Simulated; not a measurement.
**C on W(100): change of the work function**

Aim: the work function of W(100) at several coverages of C (hollow site), and the dipole that each adsorbate carries.

Main program and level: unnamed code; plane-wave DFT, PBE, built-in PAW.

### Step 1. The starting structure

The cell holds 5 atoms: 5 W. Cell: a = 3.160 Å, b = 3.160 Å, c = 24.320 Å, α = 90.0°, β = 90.0°, γ = 90.0°. Vacuum lies along c.

### Step 2. The clean slab

The bare slab comes first, as the zero from which every change is counted. The two lowest layers are held at bulk places and the upper ones relax. The dipole correction removes the false field that a one-sided slab makes across the periodic vacuum, so each face gets a flat vacuum level of its own.

The input, input.yaml:

```yaml
crystal:
  lattice:
    - [3.16, 0.0, 0.0]
    - [0.0, 3.16, 0.0]
    - [0.0, 0.0, 24.32]
  atoms:
    - { symbol: W, position: [0.0, 0.0, 0.3700657895] }
    - { symbol: W, position: [0.5, 0.5, 0.4350328947] }
    - { symbol: W, position: [0.0, 0.0, 0.5] }
    - { symbol: W, position: [0.5, 0.5, 0.5649671053] }
    - { symbol: W, position: [0.0, 0.0, 0.6299342105] }
kpoints:
  mp_grid: { grid: [12, 12, 1] }
hamiltonian:
  xc: pbe
scf:
  occupations: { method: fermi_dirac, width: 0.1 }
  convergence: { dr2_threshold: 1.0e-08 }
efield:
  axis: 3
  dipole_correction: true
  ramp_position: 0.97
  ramp_width: 0.06
relax:
  f_tol: 0.02
  max_steps: 60
  constraints: [{ sites: [0, 1] }]
output:
  write_potential: true
  write_density: true
  volumetric_format: npy
```

Launch:

```sh
> dft run input.yaml --threads 4 --pin off --max-ram 16384MiB --backend cpu --events-out ev --progress --plain --runs-dir out
```

Numbers of over 12 decimals in the logs are rounded to 6 here.

The log of the run:

```text
Engine: dft, aarch64-unknown-linux-gnu
Pseudopotentials: kind: paw
Pseudopotential: W, paw, valence charge 14, recommended cutoff 420 eV (normal), W.paw
Functional definition: PBE
  parameter kappa = 0.804
  parameter beta = 0.066725
  exchange = pbe_x(kappa = kappa, mu = beta*pi^2/3)
  correlation = pbe_c(beta = beta)
Crystal: 5 atoms, lattice volume = 242.850 Å³
Basis set: ecut = 420 eV, 4785 PW (Γ), exchange–correlation on 48×48×360 points (8 copies of the dense FFT grid, shifted against one another)
Bands: 42, of which v1, the nominal top of the filled ones, is band 35 counted from 1 (34 counted from 0)
Symmetry: 8 space group operations
k-points: 28 of 144
Non-local potential: W, projectors of the file, l = 0: 3, l = 1: 2, l = 2: 2, l = 3: 1
PAW form: soft (Blöchl's): semilocal exchange-correlation on the pseudo side does not see the compensation charge
PAW one-centre angular grid: W, 590 points (default); XC on 64 Gauss nodes
Initial density: superposition of atomic densities (neutral atoms: chi_scale 0, normalization atom), corrected by the library's trained network
Initial wavefunctions: pseudopotential atomic-orbital guess
Functional: x = pbe(κ = 0.804, μ = 0.219515), c = pbe(β = 0.066725)
SCF iter   1: F=—  HF=-51918.951096 eV  |F-HF|=—  |Δ(HF+E_count)|=         —  Δρ=5.95e-3  dr2=2.55e-1  ethr=1.77e-3  p=0.000 e·Å  D=6.81e-15 V/Å  ΔV_dip=-0.00 eV  dr2_dipole=1.36e-7  V_vac-E_F(+/−)=4.35/4.35 eV  ⟨swp⟩=8.6  Hψ=5700  notcnv=0
efield: sawtooth ramp at fractional position 0.9700 (set: `efield.ramp_position`, or a place that a band, a saddle search or an elastic batch's reference lends), width 0.0600; the density the first Hamiltonian is built on has a dipole p = 0.000 e·Å; the dipole correction subtracts the counter field D = 6.81e-15 V/Å, which shifts the + side's vacuum level by -0.00 eV against the − side's; the planar-averaged density in the ramp window peaks in size at 1.3e-5 e/Å³
preconditioner: auto → LDOS  [metal: Δε(μ)=0.012 eV  Ē_g=4.218 eV  σ=0.100 eV  W_gap=0.03  n_scr=44 (ndim 8)  ℏωp=13.1 eV  f_vac=0.578  D(μ)=6.08/eV (n_scr^D=36)  β→1.0]
SCF iter   2: F=—  HF=-51918.934199 eV  |F-HF|=—  |Δ(HF+E_count)|=   1.69e-2  Δρ=4.40e-3  dr2=1.09e-1  ethr=3.64e-4  p=0.000 e·Å  D=4.17e-6 V/Å  ΔV_dip=-0.00 eV  dr2_dipole=3.08e-7  V_vac-E_F(+/−)=4.26/4.26 eV  ⟨swp⟩=2.3  Hψ=2028  notcnv=0
SCF iter   3: F=—  HF=-51918.923002 eV  |F-HF|=—  |Δ(HF+E_count)|=   1.12e-2  Δρ=1.09e-3  dr2=7.42e-3  ethr=1.56e-4  p=0.000 e·Å  D=2.29e-6 V/Å  ΔV_dip=-0.00 eV  dr2_dipole=1.82e-8  V_vac-E_F(+/−)=4.26/4.26 eV  ⟨swp⟩=2.0  Hψ=1782  notcnv=0
SCF iter   4: F=—  HF=-51918.923165 eV  |F-HF|=—  |Δ(HF+E_count)|=   1.63e-4  Δρ=3.17e-4  dr2=3.30e-4  ethr=1.06e-5  p=0.000 e·Å  D=1.72e-6 V/Å  ΔV_dip=-0.00 eV  dr2_dipole=1.10e-9  V_vac-E_F(+/−)=4.24/4.24 eV  ⟨swp⟩=2.3  Hψ=1596  notcnv=0
SCF iter   5: F=—  HF=-51918.923261 eV  |F-HF|=—  |Δ(HF+E_count)|=   9.64e-5  Δρ=1.24e-4  dr2=3.15e-5  ethr=4.72e-7  p=0.000 e·Å  D=1.00e-6 V/Å  ΔV_dip=-0.00 eV  dr2_dipole=1.38e-10  V_vac-E_F(+/−)=4.23/4.23 eV  ⟨swp⟩=3.1  Hψ=2006  notcnv=0
SCF iter   6: F=—  HF=-51918.923293 eV  |F-HF|=—  |Δ(HF+E_count)|=   3.16e-5  Δρ=4.17e-5  dr2=4.78e-6  ethr=4.50e-8  p=0.000 e·Å  D=1.96e-7 V/Å  ΔV_dip=-0.00 eV  dr2_dipole=5.97e-16  V_vac-E_F(+/−)=4.23/4.23 eV  ⟨swp⟩=2.6  Hψ=2033  notcnv=0
SCF iter   7: F=—  HF=-51918.923579 eV  |F-HF|=—  |Δ(HF+E_count)|=   2.87e-4  Δρ=1.09e-5  dr2=2.41e-7  ethr=6.83e-9  p=0.000 e·Å  D=5.72e-8 V/Å  ΔV_dip=-0.00 eV  dr2_dipole=9.73e-12  V_vac-E_F(+/−)=4.23/4.23 eV  ⟨swp⟩=3.0  Hψ=2273  notcnv=0
SCF iter   8: F=—  HF=-51918.923580 eV  |F-HF|=—  |Δ(HF+E_count)|=   8.23e-7  Δρ=2.94e-6  dr2=3.54e-8  ethr=3.44e-10  p=-0.000 e·Å  D=-2.19e-9 V/Å  ΔV_dip=0.00 eV  dr2_dipole=1.09e-13  V_vac-E_F(+/−)=4.23/4.23 eV  ⟨swp⟩=3.1  Hψ=2343  notcnv=0
SCF iter   9: F=-51918.923580 eV  HF=-51918.923580 eV  |F-HF|=8.37e-9  |Δ(HF+E_count)|=   5.98e-8  Δρ=8.67e-7  dr2=5.35e-9  ethr=1.43e-11  p=-0.000 e·Å  D=-1.94e-8 V/Å  ΔV_dip=0.00 eV  dr2_dipole=1.47e-12  V_vac-E_F(+/−)=4.23/4.23 eV  ⟨swp⟩=11.4  Hψ=8999  notcnv=0
SCF 1 converged in 9 iterations: F = -51918.923580 eV  dr2 = 5.35e-9
  greatest PAW one-centre occupation: 1.000 electrons in one spin orbital (limit 2), on the W atom at site 0 (counted from 0), in its partial waves of l = 0
relax step   1: F+E_penalty+E_count = -51918.92358024 eV  Δ(F+E_penalty+E_count) = +0.000e0 eV  max|allowed force component| = 1.592e0 eV/Å  Δτ_max = 0.0000 Å  (9 SCF iters, accepted)
Initial density: handed on by an earlier stage of this run
Initial wavefunctions: those handed on with the density
SCF iter   1: F=—  HF=-51918.860680 eV  |F-HF|=—  |Δ(HF+E_count)|=         —  Δρ=1.54e-2  dr2=6.16e0  ethr=3.10e-3  p=-0.000 e·Å  D=-1.58e-7 V/Å  ΔV_dip=0.00 eV  dr2_dipole=1.87e0  V_vac-E_F(+/−)=4.30/4.30 eV  ⟨swp⟩=6.5  Hψ=3751  notcnv=0
efield: sawtooth ramp at fractional position 0.9700 (set: `efield.ramp_position`, or a place that a band, a saddle search or an elastic batch's reference lends), width 0.0600; the density the first Hamiltonian is built on has a dipole p = -0.000 e·Å; the dipole correction subtracts the counter field D = -1.58e-7 V/Å, which shifts the + side's vacuum level by +0.00 eV against the − side's; the planar-averaged density in the ramp window peaks in size at 1.5e-6 e/Å³
preconditioner: auto → LDOS  [metal: Δε(μ)=0.006 eV  Ē_g=4.379 eV  σ=0.100 eV  W_gap=0.01  n_scr=44 (ndim 8)  ℏωp=13.1 eV  f_vac=0.587  D(μ)=5.24/eV (n_scr^D=14)  β→1.0]
SCF iter   2: F=—  HF=-51918.713984 eV  |F-HF|=—  |Δ(HF+E_count)|=   1.47e-1  Δρ=5.16e-3  dr2=4.47e-1  ethr=3.10e-3  p=0.010 e·Å  D=7.11e-3 V/Å  ΔV_dip=-0.17 eV  dr2_dipole=4.53e-2  V_vac-E_F(+/−)=4.02/4.20 eV  ⟨swp⟩=2.5  Hψ=1825  notcnv=0
SCF iter   3: F=—  HF=-51918.691290 eV  |F-HF|=—  |Δ(HF+E_count)|=   2.27e-2  Δρ=2.17e-3  dr2=7.74e-2  ethr=6.38e-4  p=0.001 e·Å  D=9.34e-4 V/Å  ΔV_dip=-0.02 eV  dr2_dipole=4.37e-3  V_vac-E_F(+/−)=4.21/4.23 eV  ⟨swp⟩=2.5  Hψ=1825  notcnv=0
SCF iter   4: F=—  HF=-51918.684666 eV  |F-HF|=—  |Δ(HF+E_count)|=   6.62e-3  Δρ=4.62e-4  dr2=2.96e-3  ethr=1.11e-4  p=0.004 e·Å  D=2.87e-3 V/Å  ΔV_dip=-0.07 eV  dr2_dipole=7.96e-4  V_vac-E_F(+/−)=4.16/4.23 eV  ⟨swp⟩=2.2  Hψ=1741  notcnv=0
SCF iter   5: F=—  HF=-51918.684365 eV  |F-HF|=—  |Δ(HF+E_count)|=   3.01e-4  Δρ=1.49e-4  dr2=1.60e-4  ethr=4.23e-6  p=0.004 e·Å  D=3.15e-3 V/Å  ΔV_dip=-0.08 eV  dr2_dipole=3.00e-6  V_vac-E_F(+/−)=4.15/4.23 eV  ⟨swp⟩=2.4  Hψ=1933  notcnv=0
[...]
SCF iter   6: F=—  HF=-51919.034438 eV  |F-HF|=—  |Δ(HF+E_count)|=   2.45e-6  Δρ=3.86e-5  dr2=9.60e-6  ethr=8.13e-8  p=0.007 e·Å  D=5.01e-3 V/Å  ΔV_dip=-0.12 eV  dr2_dipole=2.38e-6  V_vac-E_F(+/−)=4.13/4.25 eV  ⟨swp⟩=2.0  Hψ=1754  notcnv=0
SCF iter   7: F=—  HF=-51919.034732 eV  |F-HF|=—  |Δ(HF+E_count)|=   2.94e-4  Δρ=1.68e-5  dr2=1.14e-6  ethr=1.37e-8  p=0.006 e·Å  D=4.83e-3 V/Å  ΔV_dip=-0.12 eV  dr2_dipole=2.79e-7  V_vac-E_F(+/−)=4.13/4.25 eV  ⟨swp⟩=2.3  Hψ=1674  notcnv=0
SCF iter   8: F=—  HF=-51919.034732 eV  |F-HF|=—  |Δ(HF+E_count)|=   3.20e-7  Δρ=6.21e-6  dr2=1.03e-7  ethr=1.62e-9  p=0.006 e·Å  D=4.79e-3 V/Å  ΔV_dip=-0.12 eV  dr2_dipole=1.66e-10  V_vac-E_F(+/−)=4.13/4.25 eV  ⟨swp⟩=2.5  Hψ=1992  notcnv=0
SCF iter   9: F=—  HF=-51919.034733 eV  |F-HF|=—  |Δ(HF+E_count)|=   1.32e-7  Δρ=2.55e-6  dr2=3.68e-8  ethr=1.43e-11  p=0.006 e·Å  D=4.77e-3 V/Å  ΔV_dip=-0.12 eV  dr2_dipole=6.24e-10  V_vac-E_F(+/−)=4.13/4.25 eV  ⟨swp⟩=12.2  Hψ=9836  notcnv=0
SCF iter  10: F=-51919.034733 eV  HF=-51919.034733 eV  |F-HF|=8.15e-9  |Δ(HF+E_count)|=   8.21e-9  Δρ=7.82e-7  dr2=2.91e-9  ethr=1.43e-11  p=0.006 e·Å  D=4.77e-3 V/Å  ΔV_dip=-0.12 eV  dr2_dipole=2.47e-11  V_vac-E_F(+/−)=4.13/4.25 eV  ⟨swp⟩=9.2  Hψ=8766  notcnv=0
SCF 3 converged in 10 iterations: F = -51919.034733 eV  dr2 = 2.91e-9
relax step   3: F+E_penalty+E_count = -51919.03473260 eV  Δ(F+E_penalty+E_count) = -1.112e-1 eV  max|allowed force component| = 2.016e-1 eV/Å  Δτ_max = 0.0990 Å  (10 SCF iters, accepted)
SCF iter   1: F=—  HF=-51919.036582 eV  |F-HF|=—  |Δ(HF+E_count)|=         —  Δρ=7.31e-4  dr2=7.74e-3  ethr=3.62e-4  p=0.006 e·Å  D=4.77e-3 V/Å  ΔV_dip=-0.12 eV  dr2_dipole=1.41e-3  V_vac-E_F(+/−)=4.13/4.25 eV  ⟨swp⟩=1.9  Hψ=1723  notcnv=0
efield: sawtooth ramp at fractional position 0.9700 (set: `efield.ramp_position`, or a place that a band, a saddle search or an elastic batch's reference lends), width 0.0600; the density the first Hamiltonian is built on has a dipole p = 0.006 e·Å; the dipole correction subtracts the counter field D = 4.77e-3 V/Å, which shifts the + side's vacuum level by -0.12 eV against the − side's; the planar-averaged density in the ramp window peaks in size at 2.1e-6 e/Å³
preconditioner: auto → LDOS  [metal: Δε(μ)=0.017 eV  Ē_g=4.256 eV  σ=0.100 eV  W_gap=0.04  n_scr=44 (ndim 8)  ℏωp=13.1 eV  f_vac=0.581  D(μ)=6.09/eV (n_scr^D=36)  β→1.0]
SCF iter   2: F=—  HF=-51919.036463 eV  |F-HF|=—  |Δ(HF+E_count)|=   1.19e-4  Δρ=4.41e-4  dr2=2.28e-3  ethr=1.11e-5  p=0.006 e·Å  D=4.44e-3 V/Å  ΔV_dip=-0.11 eV  dr2_dipole=2.62e-5  V_vac-E_F(+/−)=4.14/4.25 eV  ⟨swp⟩=2.0  Hψ=1771  notcnv=0
SCF iter   3: F=—  HF=-51919.036284 eV  |F-HF|=—  |Δ(HF+E_count)|=   1.79e-4  Δρ=1.27e-4  dr2=1.73e-4  ethr=3.26e-6  p=0.006 e·Å  D=4.65e-3 V/Å  ΔV_dip=-0.11 eV  dr2_dipole=2.42e-8  V_vac-E_F(+/−)=4.14/4.25 eV  ⟨swp⟩=2.1  Hψ=1634  notcnv=0
SCF iter   4: F=—  HF=-51919.036259 eV  |F-HF|=—  |Δ(HF+E_count)|=   2.49e-5  Δρ=2.81e-5  dr2=2.75e-6  ethr=2.47e-7  p=0.006 e·Å  D=4.59e-3 V/Å  ΔV_dip=-0.11 eV  dr2_dipole=2.07e-8  V_vac-E_F(+/−)=4.14/4.25 eV  ⟨swp⟩=3.1  Hψ=1945  notcnv=0
SCF iter   5: F=—  HF=-51919.036537 eV  |F-HF|=—  |Δ(HF+E_count)|=   2.78e-4  Δρ=1.20e-5  dr2=5.50e-7  ethr=3.93e-9  p=0.006 e·Å  D=4.56e-3 V/Å  ΔV_dip=-0.11 eV  dr2_dipole=7.15e-9  V_vac-E_F(+/−)=4.14/4.25 eV  ⟨swp⟩=2.9  Hψ=2276  notcnv=0
SCF iter   6: F=—  HF=-51919.036538 eV  |F-HF|=—  |Δ(HF+E_count)|=   4.48e-7  Δρ=5.04e-6  dr2=1.34e-7  ethr=7.85e-10  p=0.006 e·Å  D=4.56e-3 V/Å  ΔV_dip=-0.11 eV  dr2_dipole=2.24e-9  V_vac-E_F(+/−)=4.14/4.25 eV  ⟨swp⟩=2.3  Hψ=1805  notcnv=0
SCF iter   7: F=—  HF=-51919.036538 eV  |F-HF|=—  |Δ(HF+E_count)|=   1.56e-7  Δρ=1.69e-6  dr2=1.86e-8  ethr=1.91e-10  p=0.006 e·Å  D=4.56e-3 V/Å  ΔV_dip=-0.11 eV  dr2_dipole=2.72e-10  V_vac-E_F(+/−)=4.14/4.25 eV  ⟨swp⟩=2.4  Hψ=1669  notcnv=0
SCF iter   8: F=-51919.036538 eV  HF=-51919.036538 eV  |F-HF|=9.17e-10  |Δ(HF+E_count)|=   2.06e-8  Δρ=2.85e-7  dr2=4.76e-10  ethr=1.43e-11  p=0.006 e·Å  D=4.56e-3 V/Å  ΔV_dip=-0.11 eV  dr2_dipole=4.89e-11  V_vac-E_F(+/−)=4.14/4.25 eV  ⟨swp⟩=11.2  Hψ=8810  notcnv=0
SCF 4 converged in 8 iterations: F = -51919.036538 eV  dr2 = 4.76e-10
relax step   4: F+E_penalty+E_count = -51919.03653794 eV  Δ(F+E_penalty+E_count) = -1.805e-3 eV  max|allowed force component| = 1.013e-2 eV/Å  Δτ_max = 0.0132 Å  (8 SCF iters, accepted)
NSCF: frozen V_eff on 28 k-points
the band table was solved once a step of the walk had ended and its energy, with any forces and stress, was formed, with the checks that follow a solve (5706 applications of the Hamiltonian). They found nothing against the state; the energy, forces and stress were not computed again (output.eigenvalues in the input reference)
WARN: The output density's exchange-correlation potential varies sharply where the density is thin. Do not read a vacuum level from v_tot or v_xc, or from such a field of the output density. On a cell that repeats whose density bears no net charge and no dipole along the vacuum's axis use v_es (v_loc + v_h of the components); under efield.dipole_correction with no amplitude use v_es + v_field, which holds any externa [...]
SCF converged after 8 iterations
Free energy (F): -51919.036538 eV
Harris-Foulkes:  -51919.036538 eV  (|F-HF|=9.17e-10)
Internal energy: -51918.841452 eV  (E = F + TS)
E sigma→0 (E₀):  -51918.938995 eV
Entropy (-TS):   -0.195086 eV (-39.017 meV/atom)
Fermi energy:    4.625999 eV
Dipole field:    D = 0.004553 V/Å  (p = 0.006111 e·Å, saw-weighted, corrected)
Work function:   Φ+ = 4.1402 eV   Φ− = 4.2509 eV
Levels:          The Fermi level and band energies are counted from a zero that moves with the ramp; work functions are not
--- Per-component energies (eV) ---
  E_band       = -1645.874117
  E_kinetic    = 2239.392053
  E_local      = -86026.431704  (includes V_loc(G=0)·N_el)
  E_nonlocal   = 8.030762
  E_hartree    = 41971.393780
  E_xc         = -1327.462600
  E_vxc        = -1184.410986  (∫ρ·V_xc dr)
  E_paw        = -42812.968297  (= ΣΔE_a)
  E_vpaw       = -625.239658  (= ΣTr[D̂ρ^β])
  E_aug_tail   = -0.000292  (compensation charges beyond the density's cutoff)
  E_efield     = 0.000014  (sawtooth field / dipole correction)
  E_vefield    = 0.001484  (∫n·V_field dr)
  E_ewald      = 34029.204834
  E_smearing   = -0.195086  (= −TS)
  E_closure    = -0.000000  (closes the sum)
  Σ components = -51919.036538   (vs F -51919.036538, Δ=0.00e0)
--- Forces (eV/Å), atoms counted from 1 ---
  atom   1  W      0.00000000    -0.00000000     1.17619827
  atom   2  W     -0.00000000     0.00000000    -1.16365842
  atom   3  W      0.00000000     0.00000000     0.00643896
  atom   4  W     -0.00000000     0.00000000    -0.00883341
  atom   5  W     -0.00000000     0.00000000    -0.01013391
  max |Σ_I F_I| component: 1.15e-5 eV/Å
--- Band table (eV; the first three rows and the last of 28) ---
  k-point 0: bands = [... 31 lower, 3.9668, 3.9668, 4.2629, 4.3964, 4.5526, 4.7209, 4.7256, 4.7256, ... 3 higher]
  k-point 1: bands = [... 31 lower, 3.9951, 4.0760, 4.0848, 4.3099, 4.4402, 4.6657, 5.2346, 5.2855, ... 3 higher]
  k-point 2: bands = [... 31 lower, 3.8308, 3.8974, 3.9275, 4.0569, 4.7980, 5.0730, 5.4757, 5.6383, ... 3 higher]
  k-point 27: bands = [... 31 lower, 3.6812, 3.6812, 6.3929, 6.3929, 6.4506, 6.5904, 7.0051, 7.0051, ... 3 higher]
--- Relaxed structure (4 steps of the walk, 3 accepted, 0 SCFs on fresh bases) ---
  F+E_penalty+E_count = -51919.03653794 eV   max|allowed force component| = 1.013e-2 eV/Å
  atoms:
    - { symbol: W, position: [0.0, 0.0, 0.3700657895] }
    - { symbol: W, position: [0.500000, 0.500000, 0.435033] }
    - { symbol: W, position: [0, 0, 0.499966] }
    - { symbol: W, position: [0.500000, 0.500000, 0.567590] }
    - { symbol: W, position: [-5.274927382685451e-18, 0, 0.626407] }
```

Run time: 29 s. Hardware: 4 threads of Arm Neoverse V1, shared host; peak memory 0.63 GiB; 1.8 min of CPU time.

The steps of the relaxation:

```tsv
step	energy less that of the first step (eV)	largest force component (eV/Å)
1	0.0000	1.5923
2	0.2389	2.9711
3	-0.1112	0.2016
4	-0.1130	0.0101
```

Relaxation step 2 was tried and not accepted.

Forces are held to the 8 operations that the run works with; a distortion that breaks them can't arise in this run.

The atoms that moved most (Å):

```tsv
atom	dx	dy	dz	length
W5	0.000	0.000	-0.086	0.086
W4	0.000	0.000	0.064	0.064
```

This step gave:

* energy at zero smearing: -51918.9390 eV
* work function, upper face: 4.140 eV
* work function, lower face: 4.251 eV
* dipole along the normal: 0.006111 e·Å
* step between the vacuum levels: -0.1107 eV

Running mean over 1.58 Å of the planar mean; the ramp of the sawtooth is left out. Table of electron's electrostatic potential energy less the Fermi level by z:

```tsv
z (Å)	electron's electrostatic potential energy less the Fermi level (eV)
3.0	4.25
3.5	4.25
4.0	4.25
4.5	4.25
5.0	4.24
5.5	4.22
6.0	4.16
6.5	3.97
7.0	3.41
7.5	1.68
8.0	-2.58
8.5	-8.00
9.0	-11.3
9.5	-12.2
10.0	-12.4
10.5	-12.5
11.0	-12.6
11.5	-12.7
12.0	-12.6
12.5	-12.2
13.0	-12.0
13.5	-12.4
14.0	-13.4
14.5	-13.9
15.0	-13.0
15.5	-10.2
16.0	-5.21
16.5	-0.0115
17.0	2.77
17.5	3.68
18.0	3.99
18.5	4.09
19.0	4.12
19.5	4.13
20.0	4.14
20.5	4.14
21.0	4.14
```

The relaxation took 4 steps and lowered the energy by 0.11 eV; the largest force on the free atoms ends at 0.010 eV/Å.

The work function of the upper face is 4.14 eV.

(Part 1 of 4 ends here.)

[Logs are printed without paths, hosts, clocks, repeated set-up lines and the standing remarks that a program may print on its own settings, such as how far it seeks lower states.]

[Hosts, paths, dates, database ids (printed as entryN), source tags and the programs' standing remarks are cut or masked in the printed files.]

[Maps of the electrostatic potential energy from the program leave out the sawtooth potential of an applied field or a dipole correction, so their vacuum need not be flat; planar profiles and work functions include it.]
